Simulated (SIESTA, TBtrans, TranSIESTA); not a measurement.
# C4 chain between two Bi chains (relaxed at zero bias, lead layers held): electron transport, part 3 of 4

Aim: the current through C4 chain between two Bi chains (relaxed at zero bias, lead layers held) as the bias grows, with the potential solved under bias. The current runs along the third cell vector; the first and last atoms are layers of the leads.

SIESTA 5.4.2, TranSIESTA 5.4.2 and TBtrans 5.4.2; LDA, numerical atomic orbitals (DZP), PseudoDojo norm-conserving files converted to PSML; Green functions with half-infinite leads (the session's first sound run).

So far, transmission at the Fermi level: step 5 (T(E) at 0 V) 2.00. Also open channels of the lead: step 5 3.00.

### Step 6. The open system under bias, bias -0.3 V

This step: LDA, numerical atomic orbitals (DZP), PseudoDojo norm-conserving files converted to PSML; open system by non-equilibrium Green functions (TranSIESTA 5.4.2).

The lower lead's level is set to -0.15 eV and the upper one's to +0.15 eV. The run starts from the density of the voltage before, since a large jump in bias often fails to converge.

DEV.fdf

```
SystemLabel DEV
NumberOfAtoms 14
NumberOfSpecies 2
%block ChemicalSpeciesLabel
  1 83 Bi
  2 6 C
%endblock ChemicalSpeciesLabel
LatticeConstant 1.0 Ang
%block LatticeVectors
  9.000000 0.000000 0.000000
  0.000000 9.000000 0.000000
  0.000000 0.000000 33.984600
%endblock LatticeVectors
AtomicCoordinatesFormat Ang
%block AtomicCoordinatesAndAtomicSpecies
  4.500000 4.500000 1.450000 1
  4.500000 4.500000 4.350000 1
  4.500000 4.500000 7.250000 1
  4.500000 4.500000 10.017211 1
  4.500000 4.500000 12.964582 1
  4.500000 4.500000 15.045428 2
  4.500000 4.500000 16.326942 2
  4.500000 4.500000 17.657667 2
  4.500000 4.500000 18.939175 2
  4.500000 4.500000 21.020024 1
  4.500000 4.500000 23.967392 1
  4.500000 4.500000 26.734600 1
  4.500000 4.500000 29.634600 1
  4.500000 4.500000 32.534600 1
%endblock AtomicCoordinatesAndAtomicSpecies
XC.Functional LDA
XC.Authors PW92
PAO.BasisSize DZP
PAO.EnergyShift 0.01 Ry
PAO.SplitNorm 0.15
Mesh.Cutoff 250 Ry
ElectronicTemperature 300 K
Spin non-polarized
MaxSCFIterations 120
SCF.MustConverge true
SCF.DM.Tolerance 0.002
SCF.H.Tolerance 0.03 eV
TS.SCF.DM.Tolerance 0.0001
TS.SCF.H.Tolerance 3.675e-04 Ry
SCF.Mixer.Method Pulay
SCF.Mixer.Weight 0.1
SCF.Mixer.History 4
WriteMullikenPop 1
%block kgrid.MonkhorstPack
  1 0 0 0.0
  0 1 0 0.0
  0 0 5 0.0
%endblock kgrid.MonkhorstPack
%block TS.Elecs
  Left
  Right
%endblock TS.Elecs
%block TS.Elec.Left
  HS ELEC.TSHS
  chemical-potential Left
  semi-inf-direction -A3
  electrode-position 1
  bulk true
  Eta 0.0001 eV
  Out-of-core true
  tbt.Out-of-core false
%endblock TS.Elec.Left
%block TS.Elec.Right
  HS ELEC.TSHS
  chemical-potential Right
  semi-inf-direction +A3
  electrode-position end -1
  bulk true
  Eta 0.0001 eV
  Out-of-core true
  tbt.Out-of-core false
%endblock TS.Elec.Right
%block TS.ChemPots
  Left
  Right
%endblock TS.ChemPots
%block TS.ChemPot.Left
  mu V/2
  contour.eq
    begin
      C-Left
      T-Left
    end
%endblock TS.ChemPot.Left
%block TS.Contour.C-Left
  part circle
  from -50.0 eV + V/2 to -10 kT + V/2
  points 25
  method g-legendre
%endblock TS.Contour.C-Left
%block TS.Contour.T-Left
  part tail
  from prev to inf
  points 10
  method g-fermi
%endblock TS.Contour.T-Left
%block TS.ChemPot.Right
  mu -V/2
  contour.eq
    begin
      C-Right
      T-Right
    end
%endblock TS.ChemPot.Right
%block TS.Contour.C-Right
  part circle
  from -50.0 eV - V/2 to -10 kT - V/2
  points 25
  method g-legendre
%endblock TS.Contour.C-Right
%block TS.Contour.T-Right
  part tail
  from prev to inf
  points 10
  method g-fermi
%endblock TS.Contour.T-Right
TS.Elecs.Neglect.Principal true
TS.Contours.Eq.Pole 2.5 eV
%block TS.Contours.nEq
  neq
%endblock TS.Contours.nEq
%block TS.Contour.nEq.neq
  part line
  from -|V|/2 - 5 kT to |V|/2 + 5 kT
  delta 0.02 eV
  method mid-rule
%endblock TS.Contour.nEq.neq
SaveElectrostaticPotential true
DM.UseSaveDM true
SolutionMethod transiesta
TS.Voltage -0.3 eV
TS.SCF.dQ.Converge false
TS.Contours.nEq.Eta 0.005 eV
```

The run is started by

```sh
OMP_NUM_THREADS=1 mpirun -n 2 siesta DEV.fdf > main.scf-0.3.out
```

The log of the run:

```text
[set-up: chosen lines alone; mixer, timer, moment and ruler lines and repeats of a warning are left out throughout]
                           *  WELCOME TO SIESTA  *
reinit: Reading from file DEV.fdf
reinit: System Label: DEV
Semicore shell(s) with 10 electrons included in the valence for Bi
# WARNING: This information might be incomplete!
siesta: System type = chain
initatomlists: Number of atoms, orbitals, and projectors:     14   232   212
redata: Spin configuration                          = none
redata: Mesh Cutoff                                 =   250.0000 Ry
redata: Max. number of SCF Iter                     =      120
Total number of electrons:   166.000000
siesta: k-grid: Number of k-points = 3
ts: Voltage                                         =   -0.3000 Volts
ts: Electronic temperature                          =  300.000000 K
ts: Solution method                                 =    BTD
ts:           >> Electrodes <<
ts: >> Left
ts:   Semi-infinite direction for electrode         = negative wrt. E3
ts:   Chemical shift                                =   -0.150000 eV
ts:   Electronic temperature                        =  300.000000 K
ts:   Bulk H, S in electrode region                 =    T
ts: >> Right
ts:   Semi-infinite direction for electrode         = positive wrt. E3
ts:   Chemical shift                                =    0.150000 eV
ts:   Electronic temperature                        =  300.000000 K
ts:   Bulk H, S in electrode region                 =    T
ts:            >> Residual contour <<
ts:    Number of poles                              =   16
ts:    Number of poles                              =   16
ts:          >> Equilibrium contour <<
ts:         >> non-Equilibrium contour <<
 Left principal cell is perfect!
 Right principal cell is perfect!
Attempting to read DM, EDM from TSDE file... Succeeded...
                     *  WELCOME TO TRANSIESTA  *
InitMesh: MESH = 90 x 90 x 324 = 2624400
InitMesh: Mesh cutoff (required, used) =   250.000   251.205 Ry
[...]
transiesta: Charge distribution, target =    166.00000
Total charge                  [Q]  :    166.04844
Device                        [D]  :     75.05641
Left                          [E1] :    44.01739
Left                 / device [C1] :     1.01289
Right                         [E2] :    44.01738
Right                / device [C2] :     1.01289
Other                         [O]  :      0.93148
Excess charge                [dQ]  :  4.84427E-02
ts-q:         D        E1        C1        E2        C2         dQ
ts-q:    75.044    44.017     0.993    44.017     1.019  0.229E-01
[...]
iscf     Eharris(eV)        E_KS(eV)     FreeEng(eV)     dDmax    Ef(eV) dHmax(eV)
ts-scf:    1   -26811.740274   -26812.005806   -26812.005806  0.046316 -4.313559  0.423941
ts-q:    75.091    44.017     1.009    44.017     1.013  0.790E-01
ts-scf:    2   -26812.692291   -26812.358827   -26812.358827  0.018892 -4.313559  0.255893
ts-q:    75.042    44.017     1.007    44.017     1.011  0.267E-01
ts-scf:    3   -26811.802422   -26812.081981   -26812.081981  0.005630 -4.313559  0.154621
ts-q:    75.061    44.017     1.010    44.017     1.009  0.468E-01
ts-scf:    4   -26812.293381   -26812.188496   -26812.188496  0.003636 -4.313559  0.052997
ts-q:    75.060    44.017     1.013    44.017     1.007  0.459E-01
ts-scf:    5   -26812.186914   -26812.187551   -26812.187551  0.003405 -4.313559  0.034752
ts-q:    75.061    44.017     1.013    44.017     1.007  0.470E-01
ts-scf:    6   -26812.199110   -26812.193549   -26812.193549  0.000925 -4.313559  0.017722
ts-q:    75.061    44.017     1.014    44.017     1.006  0.468E-01
ts-scf:    7   -26812.190486   -26812.191993   -26812.191993  0.000449 -4.313559  0.012988
ts-q:    75.061    44.017     1.014    44.017     1.006  0.470E-01
ts-scf:    8   -26812.191468   -26812.191740   -26812.191740  0.001209 -4.313559  0.008010
ts-q:    75.060    44.017     1.014    44.017     1.006  0.466E-01
ts-scf:    9   -26812.185691   -26812.188708   -26812.188708  0.000506 -4.313559  0.004594
ts-q:    75.061    44.017     1.014    44.017     1.006  0.471E-01
ts-scf:   10   -26812.193656   -26812.191188   -26812.191188  0.000201 -4.313559  0.003359
ts-q:    75.061    44.017     1.014    44.017     1.006  0.469E-01
ts-scf:   11   -26812.188993   -26812.190096   -26812.190096  0.000132 -4.313559  0.001871
ts-q:    75.061    44.017     1.014    44.017     1.006  0.468E-01
ts-scf:   12   -26812.188580   -26812.189329   -26812.189329  0.000121 -4.313559  0.001447
ts-q:    75.061    44.017     1.014    44.017     1.006  0.468E-01
ts-scf:   13   -26812.189861   -26812.189598   -26812.189598  0.000029 -4.313559  0.000830
SCF Convergence by DM+H criterion
max |DM_out - DM_in|         :     0.0000292505
max |H_out - H_in|      (eV) :     0.0008300164
     Q(TS) - Q(dev)          :     0.0467964004
SCF cycle converged after 13 iterations
[...]
siesta: E_KS(eV) =           -22911.5786
[...]
Max    1.081274    constrained
[...]
Max    1.081274    constrained
[...]
transiesta: Charge distribution, target =    166.00000
Total charge                  [Q]  :    166.04680
Device                        [D]  :     75.06055
Left                          [E1] :    44.01739
Left                 / device [C1] :     1.01408
Right                         [E2] :    44.01738
Right                / device [C2] :     1.00591
Other                         [O]  :      0.93148
Excess charge                [dQ]  :  4.67964E-02
[...]
siesta: Final energy (eV):
siesta:  Band Struct. =   -3315.853969
siesta:       Kinetic =   11041.853157
siesta:       Hartree =   14918.741994
siesta:         Edftu =       0.000000
siesta:       Eso     =       0.000000
siesta:    Ext. field =       0.000000
siesta:         Exch. =   -5516.798826
siesta:         Corr. =    -516.821226
siesta:     Bulk bias =       0.000000
siesta:   Exch.-corr. =   -6033.620051
siesta:  Ion-electron =  -40559.996600
siesta:       Ion-ion =   -2278.557105
siesta:       Ekinion =       0.000000
siesta: D3 dispersion =       0.000000
siesta:         Total =  -22911.578605
ts:         E-dN  =       0.080567
ts:     Band Stru =   -1452.135738
ts:       Kinetic =    4682.522047
ts:      Ion-elec =  -38101.276483
ts:         Total =  -26812.189598
siesta:         Fermi =      -4.313559
siesta: Atomic forces (eV/Ang):
siesta:      1    0.000000    0.000000   -0.368778
siesta:      2    0.000000    0.000000   -0.025207
siesta:      3   -0.000000   -0.000000    0.230507
siesta:      4    0.000000    0.000000   -0.712225
siesta:      5   -0.000000    0.000000   -0.134156
siesta:      6    0.000000    0.000000    0.175800
siesta:      7   -0.000000   -0.000000   -0.101107
siesta:      8    0.000000    0.000000    0.057849
siesta:      9    0.000000    0.000000   -0.292996
siesta:     10   -0.000000   -0.000000    0.180868
siesta:     11    0.000000    0.000000    1.081274
siesta:     12    0.000000   -0.000000   -0.676811
siesta:     13    0.000000    0.000000   -0.001429
siesta:     14    0.000000   -0.000000    0.632829
siesta: ----------------------------------------
siesta:    Tot    0.000000    0.000000    0.046416
[...]
WARNING: BASIS_ENTHALPY and BASIS_HARRIS_ENTHALPY files are deprecated. They will be removed in future releases.
[...]
Mulliken Atomic Populations:
Atom #   charge [q] valence [e]  Species
     1    -0.003022   15.003022  Bi
     2     0.008072   14.991928  Bi
     3     0.004779   14.995221  Bi
     4    -0.046573   15.046573  Bi
     5     0.138070   14.861930  Bi
     6    -0.210531    4.210531  C
     7     0.084220    3.915780  C
     8     0.084817    3.915183  C
     9    -0.212208    4.212208  C
    10     0.145527   14.854473  Bi
    11    -0.053867   15.053867  Bi
    12     0.008923   14.991077  Bi
    13     0.008019   14.991981  Bi
    14    -0.003021   15.003021  Bi
--------------------
 Total    -0.046796
[...]
dhscf: Vacuum level (max, mean) =    0.501011    0.127298 eV
[...]
Job completed
Job completed
```

The job ended after 13 s (2 MPI ranks of Arm Neoverse V2, shared host; peak memory 0.75 GiB).

This step gave:

- excess charge of the open region: 0.0468 e

Electrostatic, mean over the points within 1.5 Å of the atoms' projections. Table of potential energy less that at 0 V, bias -0.3 V by z:

```csv
z (Å),"potential energy less that at 0 V, bias -0.3 V (eV)"
0,-0.150
1,-0.143
2,-0.136
3,-0.129
4,-0.123
5,-0.119
6,-0.118
7,-0.127
8,-0.146
9,-0.117
10,-0.0326
11,-0.0554
12,-0.0156
13,-0.00635
14,-0.0224
15,-0.0144
16,-0.00367
17,-0.00591
18,0.0103
19,0.0117
20,0.00326
21,0.00138
22,0.0188
23,0.0578
24,0.0278
25,0.108
26,0.137
27,0.121
28,0.114
29,0.117
30,0.122
31,0.129
32,0.136
33,0.144
```

The open region is not held to a fixed charge; it ends 0.047 electron over neutrality, which can shift levels. Over a third of the bias falls in the electrode layers or within 2 Å of them; a longer scattering region was not tried.

### Step 7. Transmission and current under bias, bias -0.3 V

This step: LDA, numerical atomic orbitals (DZP), PseudoDojo norm-conserving files converted to PSML; open system by non-equilibrium Green functions (TBtrans 5.4.2).

The transmission is formed anew from the Hamiltonian under bias, and the current is its integral weighted by the difference of the leads' Fermi functions.

TBT.fdf

```
TS.Voltage -0.3 eV
%block TBT.k
  1 0 0 0.0
  0 1 0 0.0
  0 0 1 0.0
%endblock TBT.k
%block TBT.Contour.line
  from -2.0125 eV to 2.0125 eV
  delta 0.025 eV
  method mid-rule
%endblock TBT.Contour.line
TBT.T.Bulk true
TBT.DOS.Gf true
TBT.T.Eig 3
TBT.Elecs.Eta 0.0001 eV
TBT.DOS.A true
TBT.Current.Orb true
%include DEV.fdf
```

The run is started by

```sh
OMP_NUM_THREADS=1 mpirun -n 2 tbtrans TBT.fdf > main.tbt-0.3.out
```

The log of the run:

```text
[set-up: chosen lines alone; mixer, timer, moment and ruler lines and repeats of a warning are left out throughout]
                           *  WELCOME TO TBtrans  *
reinit: Reading from file TBT.fdf
reinit: System Label: DEV
tbt: Number of transport k-points = 1
tbt: Electronic temperature (reference)             =  300.0000 K
tbt: Voltage                                        =   -0.3000 Volts
tbt:           >> Electrodes <<
tbt: >> Left
tbt:   Chemical shift                               =   -0.150000 eV
tbt:   Electronic temperature                       =  300.000000 K
tbt:   Electrode self-energy imaginary Eta          =  0.1000E-03 eV
tbt: >> Right
tbt:   Chemical shift                               =    0.150000 eV
tbt:   Electronic temperature                       =  300.000000 K
tbt:   Electrode self-energy imaginary Eta          =  0.1000E-03 eV
ts:              >> TBtrans contour <<
 Left principal cell is perfect!
 Right principal cell is perfect!
Region (8): [A]-device
  [ 4 -- 11 ]
  [ 1 -- 3 ]
  [ 4 -- 5 ]
  [ 12 -- 14 ]
  [ 10 -- 11 ]
Region (4): [TRI] device region
tbt: [memory] sum of electrode and sparse: 1.005 MB
tbt: Estimated file size of DEV.TBT.nc: 6.554 MB
[...]
Currents (ensure entire Fermi function window):
Left -> Right, V [V] / I [A]: -.300000     V / -.231100E-04 A
Left -> Right, V [V] / P [W]: -.300000     V / -.346522E-05 W
```

The job ended after 2.2 s (2 MPI ranks; peak memory 0.19 GiB).

Numbers from this step:

```yaml
transmission_at_the_fermi_level: 1.992
current: -4.62e-5 A, both spins
```

One spin; bias -0.3 V. Table of transmission by energy, zero at the mean Fermi level:

energy (eV), transmission and a bar:
```
   -2.000       0.00 
   -1.900       0.00 
   -1.800       0.00 
   -1.700       0.00 
   -1.600       0.00 
   -1.500       0.00 
   -1.400       0.00 
   -1.300       0.00 
   -1.200       0.63 #########
   -1.100       0.60 #########
   -1.000       0.65 ##########
   -0.900       0.75 ###########
   -0.800       0.92 ##############
   -0.700       1.13 #################
   -0.600       1.39 #####################
   -0.500       1.63 #########################
   -0.400       1.82 ###########################
   -0.300       1.93 #############################
   -0.200       1.98 ##############################
   -0.100       1.99 ##############################
    0.000       1.99 ##############################
    0.100       1.99 ##############################
    0.200       1.97 ##############################
    0.300       1.91 #############################
    0.400       1.81 ###########################
    0.500       1.67 #########################
    0.600       1.50 #######################
    0.700       1.33 ####################
    0.800       1.18 ##################
    0.900       1.06 ################
    1.000       0.97 ###############
    1.100       0.91 ##############
    1.200       0.88 #############
    1.300       0.89 #############
    1.400       0.94 ##############
    1.500       1.03 ################
    1.575       1.13 #################
    1.600       1.12 #################
    1.700       0.00 
    1.800       0.00 
    1.900       0.00 
    2.000       0.00
```

The current is -46.2 μA for both spins, so I/V is 1.99 G0. TBtrans prints one spin, half of that. By hand: Landauer's sum over the window from -0.15 to 0.15 eV: T at five even points is 1.99, 1.99, 1.99, 1.99, 1.98, Simpson's rule gives a mean of 1.99, and I ≈ 77.48 µS × 1.99 × -0.3 V = -46.2 μA, with sharp Fermi edges.

### Step 8. Self-consistent junction under bias, bias -0.6 V

This step: LDA, numerical atomic orbitals (DZP), PseudoDojo norm-conserving files converted to PSML; open system by non-equilibrium Green functions (TranSIESTA 5.4.2).

The bias moves on to -0.6 V from the last converged density.

Edit DEV.fdf of step 6 so:

```diff
@@ -135,3 +135,3 @@
 SolutionMethod transiesta
-TS.Voltage -0.3 eV
+TS.Voltage -0.6 eV
 TS.SCF.dQ.Converge false
```

The run is started by

```sh
OMP_NUM_THREADS=1 mpirun -n 2 siesta DEV.fdf > main.scf-0.6.out
```

The log of the run:

```text
[...]
initatomlists: Number of atoms, orbitals, and projectors:     14   232   212
siesta: k-grid: Number of k-points = 3
ts: Voltage                                         =   -0.6000 Volts
Attempting to read DM, EDM from TSDE file... Succeeded...
InitMesh: MESH = 90 x 90 x 324 = 2624400
[...]
iscf     Eharris(eV)        E_KS(eV)     FreeEng(eV)     dDmax    Ef(eV) dHmax(eV)
[...]
ts-scf:    8   -26812.003371   -26812.010008   -26812.010008  0.000618 -4.313559  0.014893
ts-q:    75.072    44.017     1.009    44.017     0.995  0.429E-01
[...]
ts-q:    75.072    44.017     1.009    44.017     0.995  0.426E-01
ts-scf:   11   -26812.011008   -26812.010350   -26812.010350  0.000064 -4.313559  0.002446
[...]
SCF Convergence by DM+H criterion
max |DM_out - DM_in|         :     0.0000638329
max |H_out - H_in|      (eV) :     0.0024462465
     Q(TS) - Q(dev)          :     0.0426260712
SCF cycle converged after 11 iterations
Total charge                  [Q]  :    166.04263
Excess charge                [dQ]  :  4.26261E-02
siesta:         Total =  -22911.399357
siesta:         Fermi =      -4.313559
dhscf: Vacuum level (max, mean) =    0.495379    0.123150 eV
Job completed
```

Elapsed: 12 s, on 2 MPI ranks; peak memory 0.6 GiB.

Electrostatic, mean over the points within 1.5 Å of the atoms' projections. The potential energy less that at 0 V, bias -0.6 V by z:

z (Å), potential energy less that at 0 V, bias -0.6 V (eV) and a bar from the least value:
```
        0     -0.300 
        1     -0.286 #
        2     -0.272 ##
        3     -0.260 ##
        4     -0.249 ###
        5     -0.241 ###
        6     -0.241 ###
        7     -0.261 ##
        8     -0.302 
        9     -0.240 ###
       10     -0.065 ############
       11     -0.110 ##########
       12     -0.044 #############
       13     -0.040 #############
       14     -0.076 ############
       15     -0.032 ##############
       16     -0.006 ###############
       17     -0.024 ##############
       18      0.033 #################
       19      0.021 ################
       20     -0.001 ###############
       21      0.019 ################
       22      0.052 ##################
       23      0.118 #####################
       24      0.051 ##################
       25      0.209 ##########################
       26      0.268 #############################
       27      0.239 ############################
       28      0.226 ###########################
       29      0.232 ###########################
       30      0.244 ############################
       31      0.258 ############################
       32      0.273 #############################
       33      0.287 ##############################
```

The open region is not held to a fixed charge; it ends 0.043 electron over neutrality, which can shift levels. Over a third of the bias falls in the electrode layers or within 2 Å of them; a longer scattering region was not tried.

(Part 3 of 4 ends here.)

[Logs are printed without paths, hosts, clocks, repeated set-up lines and the standing remarks that a program may print on its own settings, such as how far it seeks lower states.]

[Hosts, paths, dates, database ids (printed as entryN), source tags and the programs' standing remarks are cut or masked in the printed files.]

[The hand estimate by Mott's formula is printed only where it lies within 25 % of the full integral.]
